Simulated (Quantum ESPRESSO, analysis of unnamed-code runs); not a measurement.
Records of electronic-structure calculations.

**C (Fd-3m):N_C, the line between charges +1/0 (Quantum ESPRESSO)**

The cell holds 32 atoms: 31 C and 1 N. Cell: a = 6.118 Å, b = 6.118 Å, c = 6.118 Å, α = 109.5°, β = 109.5°, γ = 109.5°. It derives from C. Nearest the centre at fractional (0.250, 0.250, 0.250): N22 at 0.01 Å, C6 at 1.58 Å, C10 at 1.60 Å, C7 at 1.60 Å, C1 at 1.60 Å, C27 at 2.49 Å, C21 at 2.49 Å, C18 at 2.50 Å.

```
method                             : Quantum ESPRESSO plane-wave DFT, LDA, GBRV 1.5 LDA potentials; relaxation of all atoms of a defect supercell at fixed charge in a uniform background (and 2 further levels or steps)
program                            : Quantum ESPRESSO 7.5 and analysis of the unnamed code runs 0.2.0
settings of one run                : cutoff 612.256 eV, 73 bands, potential files C: c_lda_v1.2.uspp.F.UPF, N: n_lda_v1.2.uspp.F.UPF, valence C: 4.0, N: 5.0 e, potential kinds C: us, N: us, LDA form PZ81
cost                               : 10 runs, 68 s in all on 4 MPI ranks of Arm Neoverse V1, shared host (the runs of this entry)
notes                              : These are differences at fixed charge from uncorrected cell energies; ions beyond the cell can’t answer, so in an ionic host they are too small. No level is placed here, since that needs the host’s edges and a correction. Limits: one start from small random displacements, which can miss a deeper distorted minimum; one cell of 32 atoms at the zone centre, images 6.1 Å apart; that one point can miss the host’s band edges, so a level near an edge may be bound by the sampling alone; LDA makes the gap too small and tends to spread out bound carriers.
ΔQ                                 : 0.42 amu½ Å
relaxation energy of charge plus 1 : 0.28 eV
relaxation energy of charge 0      : 0.25 eV
Huang–Rhys factor of charge 0      : 2.3
```

The change of charge moves the atoms by ΔQ = 0.42 amu½ Å, and the cell's lattice takes up 0.28 eV (charge +1) and 0.25 eV (charge 0). From the minimum of charge 0 to that of charge +1 the largest moves are about 0.06 Å, by 4 C atoms, 1.6 Å from the defect's centre.

[Logs are printed without paths, hosts, clocks, repeated set-up lines and the standing remarks that a program may print on its own settings, such as how far it seeks lower states.]

[Hosts, paths, dates, database ids (printed as entryN), source tags and the programs' standing remarks are cut or masked in the printed files.]
